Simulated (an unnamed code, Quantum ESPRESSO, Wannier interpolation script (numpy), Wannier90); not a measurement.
**Spin Hall response of 1T NiTe2 monolayer**

Wanted: a Wannier model of 1T NiTe2 monolayer with spin–orbit coupling and its spin Hall conductivity.

Main program and level: unnamed code; PBE, plane waves, spinors with spin–orbit coupling; Wannier interpolation.

### Step 1. The starting structure

The cell holds 3 atoms: 1 Ni and 2 Te. Its edges and angles: a = 3.595 Å, b = 3.595 Å, c = 16.020 Å, α = 90.0°, β = 90.0°, γ = 120.0°. own sheet built from covalent radii, 13 A of vacuum; start for a relaxation. Vacuum lies along c.

Structure file:

```cif
data_structure
_symmetry_space_group_name_H-M 'P 1'
_symmetry_Int_Tables_number 1
_cell_length_a 3.5946
_cell_length_b 3.5946
_cell_length_c 16.0200
_cell_angle_alpha 90.000
_cell_angle_beta 90.000
_cell_angle_gamma 120.000
_cell_volume 179.27
loop_
_atom_site_label
_atom_site_type_symbol
_atom_site_fract_x
_atom_site_fract_y
_atom_site_fract_z
_atom_site_occupancy
Ni1 Ni 0.00000 0.00000 0.50000 1
Te2 Te 0.33333 0.66667 0.59437 1
Te3 Te 0.66667 0.33333 0.40563 1
```

 

### Step 2. Coarse relaxation

The built sheet is only a guess, so atoms and in-plane cell are relaxed first, cheaply: no spin–orbit coupling and a coarse mesh. The height of the cell is held.

Input file input.yaml:

```yaml
crystal:
  lattice:
    - [3.59464, 0.0, 0.0]
    - [-1.79732, 3.11305, 0.0]
    - [0.0, 0.0, 16.02]
  atoms:
    - { symbol: Ni, position: [0.0, 0.0, 0.5] }
    - { symbol: Te, position: [0.33333333, 0.66666667, 0.59436716] }
    - { symbol: Te, position: [0.66666667, 0.33333333, 0.40563284] }
kpoints:
  mp_grid: { grid: [6, 6, 1] }
scf:
  occupations: { method: fermi_dirac, width: 0.05 }
  max_iter: 100
hamiltonian:
  xc: pbe
relax:
  adjacent_minimum: "off"
  f_tol: 0.05
  max_steps: 40
  cell: { fix: [c, alpha, beta] }
```

Run with:

```sh
$ dft run input.yaml --threads 4 --pin off --max-ram 10240MiB --backend cpu --events-out ev --progress --plain --runs-dir out
```

Numbers of over 12 decimals in the logs are rounded to 6 here.

What it wrote:

```text
Engine: dft, aarch64-unknown-linux-gnu
Pseudopotentials: kind: paw
Pseudopotential: Ni, paw, valence charge 18, recommended cutoff 420 eV (normal), Ni.paw
Pseudopotential: Te, paw, valence charge 16, recommended cutoff 420 eV (normal), Te.paw
Functional definition: PBE
  parameter kappa = 0.804
  parameter beta = 0.066725
  exchange = pbe_x(kappa = kappa, mu = beta*pi^2/3)
[...]
F+E_penalty+E_count = -19800.04899161 eV   max|allowed force component| = 1.852e-2 eV/Å   (the final SCF, on the basis selected at the relaxed cell)
  cell:  # Å, volume = 200.4302 Å³
    - [3.800888, 0, 0]
    - [-1.900444, 3.291665, 0]
    - [0, 0, 16.02]
  atoms:
    - { symbol: Ni, position: [0, 0, 0.500000] }
    - { symbol: Te, position: [0.333333, 0.666667, 0.584347] }
    - { symbol: Te, position: [0.666667, 0.333333, 0.415653] }
[key lines of the parts left out:]
SCF converged after 9 iterations
Free energy (F): -19800.048992 eV
Fermi energy:    1.396659 eV
P = ⅓ Tr σ = 0.0202 GPa (0.202 kbar)
```

Elapsed: 4.5 s, on 4 threads of Arm Neoverse V2, shared host; peak memory 0.49 GiB.

Step by step:

| step | energy less that of the first step (eV) | largest force component (eV/Å) | pressure (GPa) | volume (Å³) |
| --- | --- | --- | --- | --- |
| 1 | 0.0000 | 0.0075 | 0.65 | 179.27 |
| 2 | -0.0277 | 0.0894 | 0.11 | 188.27 |
| 3 | -0.0814 | 0.0616 | 0.26 | 198.12 |
| 4 | -0.0758 | 0.0957 | -0.10 | 204.41 |
| 5 | -0.0823 | 0.0843 | -0.18 | 200.62 |
| 6 | -0.0831 | 0.0192 | 0.01 | 200.43 |
| 7* | -0.0852 | 0.0185 | 0.02 | 200.43 |

Relaxation steps marked * repeat the geometry before them on a plane-wave basis chosen anew for their cell, so energy and pressure can jump there. Relaxation step 4 was tried and not accepted.

The run keeps the 12 symmetry operations that it works with, so distortions that break them were not tested.

| cell as run | before | after | change |
| --- | --- | --- | --- |
| a (Å) | 3.595 | 3.801 | +5.7 % |
| b (Å) | 3.595 | 3.801 | +5.7 % |

The atoms that moved most (Å, along periodic axes as changes of fractional coordinates times the final cell, across vacuum about the mean position):

| atom | dx | dy | dz | length |
| --- | --- | --- | --- | --- |
| Te2 | 0.000 | 0.000 | -0.161 | 0.161 |
| Te3 | 0.000 | 0.000 | 0.161 | 0.161 |

Final coordinates:

```xyz
3
Lattice="3.8009 0.0000 0.0000 -1.9004 3.2917 0.0000 0.0000 0.0000 16.0200" Properties=species:S:1:pos:R:3
Ni    0.0000    0.0000    8.0100
Te    0.0000    2.1944    9.3612
Te    1.9004    1.0972    6.6588
```

### Step 3. Relaxation

A finer mesh and a tighter force limit carry the relaxation on; a new start also renews the basis for the changed cell.

Input file input.yaml:

```yaml
crystal:
  lattice:
    - [3.8008876698, 0.0, 0.0]
    - [-1.9004438349, 3.291665279, 0.0]
    - [0.0, 0.0, 16.02]
  atoms:
    - { symbol: Ni, position: [0.0, 0.0, 0.5] }
    - { symbol: Te, position: [0.3333333333, 0.6666666667, 0.5843468969] }
    - { symbol: Te, position: [0.6666666667, 0.3333333333, 0.4156531031] }
kpoints:
  mp_grid: { grid: [7, 7, 1] }
scf:
  occupations: { method: fermi_dirac, width: 0.05 }
  max_iter: 100
hamiltonian:
  xc: pbe
relax:
  adjacent_minimum: "off"
  f_tol: 0.01
  max_steps: 60
  cell: { fix: [c, alpha, beta] }
```

What it wrote:

```text
[...]
Crystal: 3 atoms, lattice volume = 200.430 Å³
Basis set: ecut = 420 eV, 3929 PW (Γ), exchange–correlation on 54×54×216 points (8 copies of the dense FFT grid, shifted against one another)
Bands: 30, of which v1, the nominal top of the filled ones, is band 25 counted from 1 (24 counted from 0)
Symmetry: 12 space group operations
[...]
k-points: 8 of 49
[...]
-0.000000      -0.000000       0.000000
  P = ⅓ Tr σ = 0.0019 GPa (0.019 kbar)
--- Relaxed structure (3 steps of the walk, 2 accepted, 1 SCFs on fresh bases) ---
[...]
cell:  # Å, volume = 200.6115 Å³
    - [3.802606, 0.0, 0]
    - [-1.901303, 3.293154, 0]
    - [0, 0, 16.02]
  atoms:
    - { symbol: Ni, position: [0, 0, 0.5] }
    - { symbol: Te, position: [0.333333, 0.666667, 0.584126] }
    - { symbol: Te, position: [0.666667, 0.333333, 0.415874] }
[key lines of the parts left out:]
SCF converged after 6 iterations
Free energy (F): -19800.090740 eV
Fermi energy:    1.286940 eV
```

It took 2.7 s on 4 threads; peak memory 0.5 GiB.

Little changed from the start: no atom moved by 0.005 Å and no cell edge by 0.1 %.

### Step 4. SCF on spinors

Without spin–orbit coupling the spin Hall conductivity of a non-magnetic crystal vanishes, so the run uses two-component states. It also sets the energy scale for the windows of the Wannier step. A path through the zone is solved too, as a test for the model.

Input file input.yaml:

```yaml
crystal:
  lattice:
    - [3.8026064509, 0.0, 0.0]
    - [-1.9013032255, 3.2931537871, 0.0]
    - [0.0, 0.0, 16.02]
  atoms:
    - { symbol: Ni, position: [0.0, 0.0, 0.5] }
    - { symbol: Te, position: [0.3333333333, 0.6666666667, 0.5841260671] }
    - { symbol: Te, position: [0.6666666667, 0.3333333333, 0.4158739329] }
kpoints:
  mp_grid: { grid: [6, 6, 1] }
  band_path:
    path:
      - [0.0, 0.0, 0.0]
      - [0.5, 0.0, 0.0]
      - [0.3333333333, 0.3333333333, 0.0]
      - [0.0, 0.0, 0.0]
    npoints: 15
scf:
  occupations: { method: fermi_dirac, width: 0.05 }
  n_extra_bands: 8
  max_iter: 120
hamiltonian:
  xc: pbe
magnetization:
  noncollinear: true
  spin_orbit: true
output:
  write_bands: true
  eigenvalues: true
checkpoint:
  write: ck
```

What it wrote:

```text
[...]
non-collinear run that drives no moment, with spin-orbit: no starting moment large enough to seed its density (crystal.atoms[].spin), no starting occupations that ask for one, no magnetisation constraint and no magnetic field, so the semilocal B_xc is pinned to zero
Crystal: 3 atoms, lattice volume = 200.612 Å³
Basis set: ecut = 420 eV, 3929 PW (Γ)
Bands: 58, of which v1, the nominal top of the filled ones, is band 50 counted from 1 (49 counted from 0)
Symmetry: 12 space group operations + 12 with time reversal
[...]
k-points: 7 of 36
Projection manifold: j_resolved (fully-relativistic pseudo-atomic orbitals)
[...]
SCF iter   1: F=—  HF=-19807.819668 eV  |F-HF|=—  |Δ(HF+E_count)|=         —  Δρ=8.43e-2  dr2=1.64e1  dr2_m=0.00e0 (ungated)  ethr=3.10e-3  |M|=0.00e0 ∫|m|=0.00e0 μB  |m|>n=0.0e0 m-floor=0.0e0 τ_xc=0.0e0  β_m=1.00  ⟨swp⟩=13.0  Hψ=1181  notcnv=0
[...]
spin=Noncollinear: LDOS preconditioning applied to the charge; magnetization (m_x, m_y, m_z) channels mix plain (no charge-response kernel on spin).
SCF iter   2: F=—  HF=-19806.031207 eV  |F-HF|=—  |Δ(HF+E_count)|=    1.79e0  Δρ=4.67e-2  dr2=4.89e0  dr2_m=0.00e0 (ungated)  ethr=3.10e-3  |M|=0.00e0 ∫|m|=0.00e0 μB  |m|>n=0.0e0 m-floor=0.0e0 τ_xc=0.0e0  β_m=1.00  ⟨swp⟩=4.0  Hψ=324  notcnv=0  defer=4
[...]
SCF iter  10: F=-19805.820589 eV  HF=-19805.820589 eV  |F-HF|=5.96e-9  |Δ(HF+E_count)|=   2.45e-7  Δρ=3.02e-6  dr2=2.02e-8  dr2_m=0.00e0 (ungated)  ethr=2.00e-10  |M|=0.00e0 ∫|m|=0.00e0 μB  |m|>n=0.0e0 m-floor=0.0e0 τ_xc=0.0e0  ⟨swp⟩=7.1  Hψ=867  notcnv=0
SCF 1 converged in 10 iterations: F = -19805.820589 eV  dr2 = 2.02e-8
[...]
NSCF: frozen V_eff on 46 k-points
SCF converged after 10 iterations
Magnetization: |M| = 0.0000 μB,  M = (+0.0000, +0.0000, +0.0000) μB
Absolute magnetization: 0.0000 μB (∫|m|)
  site 0: m = (+0.0000, +0.0000, +0.0000) μB, |m| = 0.0000 μB  (R = 1.06 Å)
  site 1: m = (+0.0000, +0.0000, +0.0000) μB, |m| = 0.0000 μB  (R = 1.06 Å)
  site 2: m = (+0.0000, +0.0000, +0.0000) μB, |m| = 0.0000 μB  (R = 1.06 Å)
Free energy (F): -19805.820589 eV
[...]
Internal energy: -19805.802418 eV  (E = F + TS)
E sigma→0 (E₀):  -19805.811504 eV
Entropy (-TS):   -0.018170 eV (-6.057 meV/atom)
Fermi energy:    1.393899 eV
[...]
--- Band table (eV; the first three rows and the last of 7) ---
  k-point 0: bands = [... 46 lower, 1.4192, 1.4192, 1.9500, 1.9500, 2.5286, 2.5286, 3.0185, 3.0185, ... 4 higher]
  k-point 1: bands = [... 46 lower, 0.7276, 0.7276, 1.1336, 1.1336, 1.6443, 1.6443, 2.7620, 2.7620, ... 4 higher]
  k-point 2: bands = [... 46 lower, -0.2517, -0.2517, 0.1417, 0.1417, 1.7607, 1.7607, 2.6473, 2.6473, ... 4 higher]
  k-point 6: bands = [... 46 lower, -0.4817, -0.4817, -0.4169, -0.4169, 1.5255, 1.5255, 1.6509, 1.6509, ... 4 higher]
```

It took 20 s on 4 threads; peak memory 1.1 GiB; 79 s of CPU time.

The column dr2 measures how far the density is from self-consistency, as an energy; F and HF (Harris–Foulkes) agree once it is small.

Numbers from this step:

* Fermi energy: 1.394 eV

The run, held to time reversal, converged; its Fermi energy lies at 1.39 eV on this program's zero.

### Step 5. Topological invariants

The run restarts from the converged density, follows the filled states over planes of the zone, and reads parities where the symmetry of the state allows it.

input.yaml, the sections that differ from step 4:

```yaml
kpoints:
  mp_grid: { grid: [6, 6, 1] }
checkpoint:
  read: ck
output:
  topological_invariants: true
# crystal, scf, hamiltonian, magnetization: as in step 4
```

What it wrote:

```text
[...]
Crystal: 3 atoms, lattice volume = 200.612 Å³
Basis set: ecut = 420 eV, 3929 PW (Γ)
Bands: 58, of which v1, the nominal top of the filled ones, is band 50 counted from 1 (49 counted from 0)
[... 1 set-up line left out ...]
[...]
k-points: 7 of 36
[...]
--- Topological invariants of the lowest 50 bands, as many as the electrons (of this functional, at the state reached) ---
  two sampled axes: the sheet's index is ν = 0
  bands 50 and 51 are separated throughout the plane, as estimated from the states at the SCF's k-points
  smallest direct gap kept (no minimum is searched for): 0.4248 eV, known to 9.5e-4 eV, at k = (0.2083, 0.7917, 0.0000) in reciprocal vectors
  plane       ν
  k3 = 0      0
[key lines of the parts left out:]
Converged-ψ floor refinement (derivative, response, wavefunction or occupation consumer): ⟨swp⟩=7.0  Hψ=1722  notcnv=0
SCF converged after 3 iterations
Magnetization: |M| = 0.0000 μB,  M = (+0.0000, +0.0000, +0.0000) μB
Free energy (F): -19805.820589 eV
Fermi energy:    1.393949 eV
```

Elapsed: 22 s, on 4 threads; peak memory 1.2 GiB; 81 s of CPU time.

Planes of the zone:

| normal | place | result |
| --- | --- | --- |
| b3 | centre | ν = 0 |

Odd-parity filled bands at the time-reversal-invariant points:

| k | odd bands |
| --- | --- |
| (0.0, 0.0, 0.0) | 24 |
| (0.0, 0.5, 0.0) | 24 |
| (0.5, 0.0, 0.0) | 24 |
| (0.5, 0.5, 0.0) | 24 |

The Z₂ index is 0: no edge states are protected by time reversal. But these bands overlap the next ones in energy by 0.45 eV, so the system conducts: the index belongs to the lowest 50 bands, and no quantised response follows.

### Step 6. The Wannier set

Hall sums need up to millions of k-points, far too many to solve directly. Wannier functions carry the Hamiltonian from a coarse mesh to any point. States in the frozen window are kept exactly on the mesh, and the wide outer window gives the s and p orbitals states to project on.

Trial orbitals: Ni 4s, Ni 3d, Te 5s and Te 5p (28 spinor functions). The windows are counted from the Fermi energy of the run before: outer to 10.0 eV above it, frozen to 2.6 eV.

Changes to input.yaml since step 5:

```diff
@@ -23,2 +23,10 @@
 output:
-  topological_invariants: true
+  wannier:
+    kmesh: [4, 4, 1]
+    projections:
+      - { species: Ni, l: s, shell: 4 }
+      - { species: Ni, l: d, shell: 3 }
+      - { species: Te, l: s, shell: 5 }
+      - { species: Te, l: p, shell: 5 }
+    seedname: w
+    disentanglement: { window: [-12.17, 11.39], frozen_window: [-12.17, 3.96] }
```

What it wrote:

```text
[...]
Crystal: 3 atoms, lattice volume = 200.612 Å³
Basis set: ecut = 420 eV, 3929 PW (Γ)
Bands: 58, of which v1, the nominal top of the filled ones, is band 50 counted from 1 (49 counted from 0)
[... 1 set-up line left out ...]
[...]
k-points: 7 of 36
Projection manifold: j_resolved (fully-relativistic pseudo-atomic orbitals)
[...]
SCF iter   3: F=-19805.820589 eV  HF=-19805.820589 eV  |F-HF|=1.65e-8  |Δ(HF+E_count)|=   3.21e-8  Δρ=1.26e-6  dr2=2.13e-9  dr2_m=0.00e0 (ungated)  ethr=4.89e-11  |M|=0.00e0 ∫|m|=0.00e0 μB  |m|>n=0.0e0 m-floor=0.0e0 τ_xc=0.0e0  ⟨swp⟩=1.0  Hψ=613  notcnv=0
SCF 1 converged in 3 iterations: F = -19805.820589 eV  dr2 = 2.13e-9
[...]
WARN: eigensolver did not converge (k=0): 4 band(s) unlocked after 20 sweeps at ethr=3.19e-12 eV (storage-precision floor; scheduled 1.00e-12 eV) (lowest unlocked band 54, counted from 0; max residual 4.46e-4 eV among the unlocked bands, 4.46e-4 eV over every band; other slots of this pass that fall short are told together in one closing line; warning suppressed until the next SCF loop or pass starts)
WARN: eigensolver did not converge in 7 slots of this pass, the one above among them; of largest residual over every band (k=1): 4 band(s) unlocked (lowest unlocked band 54, counted from 0; max residual 1.04e-2 eV among the unlocked bands, 1.04e-2 eV over every band); of lowest unlocked band (k=0): band 54
the Wannier pass solved 7 of the 16 points of its mesh, and has the states at the others by symmetry: states obtained by the crystal's operations at points that were solved too leave a residual of 3.44e-12 eV (read by the count's bands and the next), within 1.11e-5 eV
[...]
SCF converged after 3 iterations
Magnetization: |M| = 0.0000 μB,  M = (+0.0000, +0.0000, +0.0000) μB
Absolute magnetization: 0.0000 μB (∫|m|)
  site 0: m = (+0.0000, +0.0000, +0.0000) μB, |m| = 0.0000 μB  (R = 1.06 Å)
  site 1: m = (+0.0000, +0.0000, +0.0000) μB, |m| = 0.0000 μB  (R = 1.06 Å)
  site 2: m = (+0.0000, +0.0000, +0.0000) μB, |m| = 0.0000 μB  (R = 1.06 Å)
Free energy (F): -19805.820589 eV
[...]
Internal energy: -19805.802418 eV  (E = F + TS)
E sigma→0 (E₀):  -19805.811503 eV
Entropy (-TS):   -0.018171 eV (-6.057 meV/atom)
Fermi energy:    1.393949 eV
[...]
--- Band table (eV; the first three rows and the last of 7) ---
  k-point 0: bands = [... 46 lower, 1.4193, 1.4193, 1.9501, 1.9501, 2.5286, 2.5286, 3.0185, 3.0185, ... 4 higher]
  k-point 1: bands = [... 46 lower, 0.7276, 0.7276, 1.1336, 1.1336, 1.6443, 1.6443, 2.7621, 2.7621, ... 4 higher]
  k-point 2: bands = [... 46 lower, -0.2517, -0.2517, 0.1418, 0.1418, 1.7608, 1.7608, 2.6473, 2.6473, ... 4 higher]
  k-point 6: bands = [... 46 lower, -0.4817, -0.4817, -0.4169, -0.4169, 1.5255, 1.5255, 1.6509, 1.6509, ... 4 higher]
```

Run time: 31 s. Hardware: 4 threads; peak memory 1.2 GiB; 2 min of CPU time.

The run warns that some states missed the solver's threshold; the test on the path below shows whether that reached the model.

The run wrote the overlaps, projections and energies for the next step.

### Step 7. Interpolation on dense meshes

Now the model is summed over the zone. Several meshes show the convergence; the finer ones use the symmetry of the state to skip equivalent points.

A script picks the subspace from the projections, lowers the spread by a short descent, and takes spin and orbital operators from the orthonormalised projections. Pairs of states closer than 0.02 eV are damped in the spin and orbital sums (the key broadening serves the optics alone). Meshes are rounded to multiples of the Wannier mesh, and the results are averaged over the point group, which imposes its zeros and equalities. The tops of the windows are set anew from the energies on the Wannier mesh. The cell holds 16.0 Å along the normal, vacuum included. Logs give S/cm of that cell; tables and results give the sheet's conductance, and components with a current or field along the normal have no meaning.

Input file berry.in:

```
seed = w
model = projections
fermi_energy = 1.39390
temperature = 100
threads = 4
electrons = 22
meshes = 48 48 1  104 104 1  160 160 1
reduce_mesh = true
outer_window = -12.17 10.99
frozen_window = -12.17 4.21
subspace_iterations = 15
spread_steps = 150
start = atomic
broadening = 0.1
bands_file = bands.tsv
path = 0 0 0  0.5 0 0  0.33333333 0.33333333 0  0 0 0
check_window = 1.5
```

Run with:

```sh
$ python berry.py berry.in
```

What it wrote:

```text
Wannier interpolation of Berry-phase quantities

 bands 80, functions 28, k-points 16 (4 4 1), neighbours 8
 states in the outer window: 48 to 50; frozen: 26 to 26
 subspace: Omega_I = 33.8193 A^2 after 15 iterations; least singular value of the projections 3.25e-01; spread descent 74 steps; share on the trial orbitals 0.9836
 total spread 42.2643 A^2
   n      centre (A)                     spread (A^2)
   1    0.0000    0.0000    8.0100     3.6758
   2    0.0000    0.0000    8.0100     3.6758
   3    0.0000    0.0000    8.0100     0.5292
   4    0.0000    0.0000    8.0100     0.5292
   5    0.0000    0.0000    8.0100     0.5305
   6    0.0000    0.0000    8.0100     0.5305
[...]
sums are averaged over 24 operations of the point group (12 with time reversal)
 Fermi level of the model for 22 electrons at 100 K: 1.3535 eV (-40 meV from the typed one)

 bands on the path within 1.5 eV of the Fermi level: miss against the run's own, r.m.s. 69.5 meV, largest 226 meV (572 levels)
 model ready after 2 s

 anomalous Hall conductivity at the Fermi level (S/cm)
   mesh            T = 0: yz          zx          xy    |  T: yz          zx          xy       seconds   points summed
   48   48    1          0.0         0.0         0.0  |         0.0         0.0         0.0       0.8      2304
  104  104    1          0.0         0.0         0.0  |         0.0         0.0         0.0       0.5      1120
  160  160    1          0.0         0.0         0.0  |         0.0         0.0         0.0       0.9      2464
 mesh 48 48 1: spin Hall z:xy x:yz y:zx      48.6       7.9       8.3; orbital    -471.5     -63.3    -296.1; Nernst   0.000   0.000   0.000
 mesh 104 104 1: spin Hall z:xy x:yz y:zx      57.4       7.3       5.8; orbital    -451.4     -65.9    -289.2; Nernst   0.000   0.000   0.000
 mesh 160 160 1: spin Hall z:xy x:yz y:zx      57.2       7.3       5.8; orbital    -451.5     -65.9    -289.4; Nernst   0.000   0.000   0.000
 largest part removed by the averaging on the shifted mesh 48 48 1 (noise of model and mesh): ahc 0, shc 8, ohc 113

 at the Fermi level, T = 100 K: states below 22.000, density of states 1.851 /eV a cell
[...]
plasma energies xx yy zz (eV):    2.149    2.149    0.000
[...]
spin Hall conductivity ((hbar/e) S/cm); rows current, columns field
   x       -20.5        0.0        0.0
             0.0       20.5        7.3
             0.0       -5.8        0.0
   y         0.0       20.5       -7.3
            20.5        0.0        0.0
             5.8        0.0        0.0
   z         0.0       57.2        0.0
           -57.2        0.0        0.0
             0.0        0.0        0.0
 orbital (atom-centred) Hall conductivity ((hbar/e) S/cm); rows current, columns field
   x       -53.6        0.0        0.0
             0.0       53.6      -65.9
             0.0      289.4        0.0
   y         0.0       53.6       65.9
            53.6        0.0        0.0
          -289.4        0.0        0.0
   z         0.0     -451.5        0.0
           451.5        0.0        0.0
             0.0        0.0        0.0
[...]
done after 4 s
```

The job ended after 4.1 s (4 threads; peak memory 0.12 GiB).

The model misses the run's bands near the Fermi energy by more than 50 meV r.m.s. or 400 meV, so its sums are not taken as properties.

Numbers from this step:

```yaml
least_singular_value_of_the_projections: 0.3250
miss_along_the_path_near_the_fermi_energy_r_m_s: 0.06954 eV
miss_along_the_path_near_the_fermi_energy_largest: 0.2256 eV
```

### Step 8. What came out

```yaml
hall_conductivities: none obtained
```

No Hall value is taken from this chain: the model missed its limits, as told above.

[Logs and program files are shortened in this print: banners, set-up blocks, solver, clock and traceback lines can be left out without a mark of their own.]

[Logs are printed without paths, hosts, clocks, repeated set-up lines and the standing remarks that a program may print on its own settings, such as how far it seeks lower states.]

[Hosts, paths, dates, database ids (printed as entryN), source tags and the programs' standing remarks are cut or masked in the printed files.]

[Where a cell is said to come from a database of computed structures, the database is the Materials Project.]

[Lattice constants of own cells that a recipe calls measured were typed without a cited source.]

[This study's Quantum ESPRESSO runs used version 7.5.]
